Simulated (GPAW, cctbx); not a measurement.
# RbVF3: deformation density and structure factors from DFT

Question: by how much does bonding change the X-ray structure factors of RbVF3, and what does a routine refinement make of it?

The structure was built from the perovskite structure type, with a starting volume within about 10 % of a database entry's, and then relaxed; it need not be the stable form. All numbers below are calculated.

## 1. Find the equilibrium geometry

The density hangs on the geometry, so cell and atoms are relaxed first, with the symmetry held. The cutoff is set higher than for the density because stress converges slowly with plane waves.

Settings: GPAW 26.7.0, PBE, 670 eV, 3×3×3 k-points, Fermi–Dirac width 0.05 eV, spin-polarised, BFGS to 0.03 eV/Å.

```text
cell
1.0
     4.337398988    0.000000000    0.000000000
     0.000000000    4.337398988    0.000000000
     0.000000000    0.000000000    4.337398988
Rb V F
1 1 3
Direct
0.000000000 0.000000000 0.000000000
0.500000000 0.500000000 0.500000000
0.000000000 0.500000000 0.500000000
0.500000000 0.000000000 0.500000000
0.500000000 0.500000000 0.000000000
```

```console
$ OMP_NUM_THREADS=1 mpirun -n 4 gpaw python run.py > gpaw.log
```

```text
BFGS:    0      -27.666179        0.425151
BFGS:    1      -27.672685        0.405566
BFGS:    2      -27.726908        0.048626
BFGS:    3      -27.729176        0.003609
cell  4.2359 4.2359 4.2359  90.00 90.00 90.00
volume 76.005 A^3, largest force 0.000 eV/A, largest stress 0.04 GPa
```

After 3 steps the volume has changed by -6.9 % and the energy by -0.063 eV; the largest stress left is 0.04 GPa. With N, O or F the basis is still incomplete for stress at this cutoff, so the printed stress understates the error and the volume may be off by a per cent or two. It took 46 s on 4 cores of Arm Neoverse N1 (shared host), peak memory 0.95 GiB.

Relaxed structure: Pm-3m (no. 221), a = 4.2359 Å, b = 4.2359 Å, c = 4.2359 Å, α = 90.00°, β = 90.00°, γ = 90.00°.

```
atom  mult.    x    y    z
 Rb1      1    0    0    0
  V1      1  1/2  1/2  1/2
  F1      3    0  1/2  1/2
```

## 2. The all-electron density

X-rays see the whole electron density, so the PAW density is rebuilt with its core regions. Subtracting spherical free atoms from the same code cancels the cores and leaves the deformation density Δρ, the part due to bonding.

Settings: PBE, 550 eV, 5×5×5 k-points, Fermi–Dirac width 0.05 eV, spin-polarised; primitive cell of 5 atoms.

```console
$ OMP_NUM_THREADS=1 mpirun -n 4 gpaw python run.py > gpaw.log
```

```text
|iter:   1|       0s |  -28.001395 | -0.18 |       |  +2.0061|
|iter:   2|       1s |  -27.796707 | -1.86 | -1.05 |  +2.0558|
|iter:   3|       2s |  -27.538013 | -0.89 | -1.09 |  +2.6175|
...
|iter:   8|       8s |  -27.673414c| -5.96 | -3.62 |  +3.0003|
|iter:   9|       9s |  -27.673415c| -7.34 | -4.46c|  +3.0001|
|iter:  10|      10s |  -27.673415c| -7.49c| -4.90c|  +3.0000|
```

```text
grid (48, 48, 48)  electrons 87.000  moved by bonding 1.297 e
deformation density beyond 0.5 A of the nuclei: max 0.682, min -0.869 e/A^3
atom        x       y       z   Voronoi charge  moment
Rb1    0.0000  0.0000  0.0000      0.244       0.00
V 2    0.5000  0.5000  0.5000      0.062       2.57
F 3    0.0000  0.5000  0.5000     -0.102       0.02
F 4    0.5000  0.0000  0.5000     -0.102       0.02
F 5    0.5000  0.5000  0.0000     -0.102       0.02
mean inner potential of superposed free atoms 15.595 V
total magnetic moment 3.000 muB
```

Deformation density in a plane through the shortest contact of the V atom at the origin, in 0.01 e/Å³ (clipped at ±99); x from -1.6 to 3.7 Å, y from 2.4 down to -2.4 Å:

```text
 -2  -1   3  13   .   .  13   3  -1  -2  -2  -2  -2  -1   3  13
 -2  -1   3  13   .   .  13   3  -1  -2  -2  -2  -2  -1   3  12
 -2  -2   1   7  10  10   7   1  -2  -2  -2  -2  -2  -2   1   7
 -2  -3  -3   0   2   2   0  -3  -3  -2  -1  -1  -2  -3  -2   0
  2  -2  -3  -2 -16 -16  -2  -3  -2   2   4   4   2  -2  -3  -2
 11   2  -6  13   .   .  13  -6   2  11   .   .  11   1  -6  15
  7   3 -16 -84   .   . -88 -16   3   8   .   .   9   3 -17 -93
 11   2  -6  13   .   .  13  -6   2  11   .   .  11   1  -6  15
  2  -2  -3  -2 -16 -16  -2  -3  -2   2   4   4   2  -2  -3  -2
 -2  -3  -3   0   2   2   0  -3  -3  -2  -1  -1  -2  -3  -2   0
 -2  -2   1   7  10  10   7   1  -2  -2  -2  -2  -2  -2   1   7
 -2  -1   3  13   .   .  13   3  -1  -2  -2  -2  -2  -1   3  12
 -2  -1   3  13   .   .  13   3  -1  -2  -2  -2  -2  -1   3  13
```

Atoms in or within 0.15 Å of the plane: V (0.0, 0.0), F (2.1, 0.0), F (0.0, 2.1), F (0.0, -2.1) Å. Dots mark points within about 0.45 Å of a nucleus; large values next to them are atomic features.

F gains most (-0.10 e) and Rb loses most (+0.24 e), as electronegativity suggests. Such charges fall far short of formal ones, since overlapping free atoms already put density on their neighbours. Along the shortest contact from the V atom at the map's origin, V–F at 2.12 Å, Δρ is -0.05 e/Å³ at the midpoint and highest, +0.13, 1.48 Å from V (points within 0.5 Å of a nucleus left out): density leaves the middle of this contact. At the midpoints of other shortest contacts it is -0.01 (Rb–F, 3.00 Å) and -0.03 (F–F, 3.00 Å) e/Å³. Point values carry grid noise of about 0.01 e/Å³. The cell's moment is 3.00 μB; the largest inside an atomic sphere is 2.57 μB. The run needed 10 iterations, 20 s.

## 3. From the density to structure factors

The Fourier components of Δρ, added to those of the free atoms, give the static X-ray structure factors; the Mott–Bethe relation turns them into the Fourier components V of the potential that fast electrons feel.

```text
static structure factors of the conventional cell: F in electrons, V (Mott-Bethe) in volts
   h  k  l      d  |F| table  |F| free   |F| DFT   change   |V| free  |V| DFT  change %
   0  1  0  4.2359     5.264     5.300     4.980   -0.320     0.325    0.022    -93.3
   0  1  1  2.9952    41.707    41.709    41.594   -0.115     5.027    5.089      1.2
   1  1  1  2.4456    32.191    32.131    32.656    0.525     3.199    3.010     -5.9
   0  2  0  2.1179    61.885    61.705    62.279    0.574     6.843    6.687     -2.3
   0  2  1  1.8944     5.895     5.992     5.789   -0.203     0.215    0.171    -20.4
   1  2  1  1.7293    34.675    34.670    34.692    0.023     2.945    2.941     -0.1
   0  2  2  1.4976    50.784    50.719    50.860    0.141     4.907    4.888     -0.4
   1  2  2  1.4120     6.397     6.411     6.314   -0.098     0.170    0.158     -6.9
   0  3  0  1.4120     6.397     6.411     6.493    0.081     0.170    0.179      5.8
   0  3  1  1.3395    30.789    30.786    30.709   -0.077     2.187    2.196      0.4
   1  3  1  1.2772    22.010    21.989    22.008    0.019     1.870    1.868     -0.1
   2  2  2  1.2228    44.021    44.024    44.097    0.073     3.875    3.869     -0.2
   0  3  2  1.1748     6.746     6.707     6.708    0.001     0.142    0.142      0.1
   1  3  2  1.1321    28.147    28.137    28.171    0.034     1.767    1.764     -0.1
```

The largest X-ray change is +0.57 e on 020, 0.9 % of |F|. For electrons V goes as (Z − F)/g², so a change of F counts against Z − F, which is small at low angle and wherever the atoms' terms cancel: |V| of 010 moves by -93.3 % (0.33 to 0.02 V) against -6.0 % in |F|. These compare absolute values; so weak a component may also change sign. The tabulated Hartree–Fock atoms differ from the free DFT atoms by up to 0.18 e, so the choice of reference atom matters too.

## 4. What a spherical-atom refinement makes of it

Routine crystallography fits spherical atoms. To see the bias, intensities are simulated from tabulated atoms plus the DFT change ΔF, so that bonding alone can misfit (4944 reflections of the full sphere, merged to the counts below, to 0.4 Å, 1.5 % proportional noise plus counting noise, assumed isotropic U as listed, Δρ smeared by the mean U) and refined with cctbx over different ranges.

```csv
range,data,R1,GooF,U Rb1 (true 0.007),U V1 (true 0.0083),U F1 (true 0.0109),largest shift (Å),"Δρ max, min (e/Å³)"
all data,163,0.0059,2.05,0.0070,0.0083,0.0107,0.0000,"0.58, -0.61"
"low resolution, d > 0.84",26,0.0057,2.98,0.0069,0.0081,0.0108,0.0000,"0.13, -0.13"
"high order, d < 0.75",130,0.0057,1.67,0.0070,0.0083,0.0107,0.0000,"0.44, -0.57"
"occupancies free, d > 0.7",41,0.0041,2.55,0.0069,0.0085,0.0115,0.0000,"0.24, -0.26"
```

With all data GooF is 2.05, so the misfit of spherical atoms stands above the noise; the top residual peak lies 0.00 Å from V and 2.12 Å from F, on the atom. No U is off by more than 3 s.u. at low resolution. Symmetry fixes every coordinate, so the shifts are zero by construction. With Rb1 held at 1 and the scale free, the other occupancies refine to V1 1.006(0.003) and F1 1.020(0.007), within three s.u. of full.

## 5. Answer

Bonding moves 1.30 e in the primitive cell of RbVF3 and changes the structure factors of the conventional cell in the table above by at most 0.57 e (020, 0.9 %), and among reflections above 2 % of the strongest by up to 6.0 % (010). The shortest bond, V–F, has Δρ = -0.05 e/Å³ at its midpoint, a depletion. With all data GooF is 2.05, so the misfit of spherical atoms stands above the noise. Limits: static density, frozen cores, no spin–orbit coupling; the cell was relaxed below the cutoff at which stress converges for N, O or F; a ferromagnetic start is the only order tried, and the real ground state may be antiferromagnetic or insulating; no Hubbard U on V.

[Outputs are excerpts: Python notices, other lines and further rows are left out; steps that failed or that the build refused (PBEsol, TPSS) are not shown.]

[Logs are printed without paths, hosts, clocks, repeated set-up lines and the standing remarks that a program may print on its own settings, such as how far it seeks lower states.]
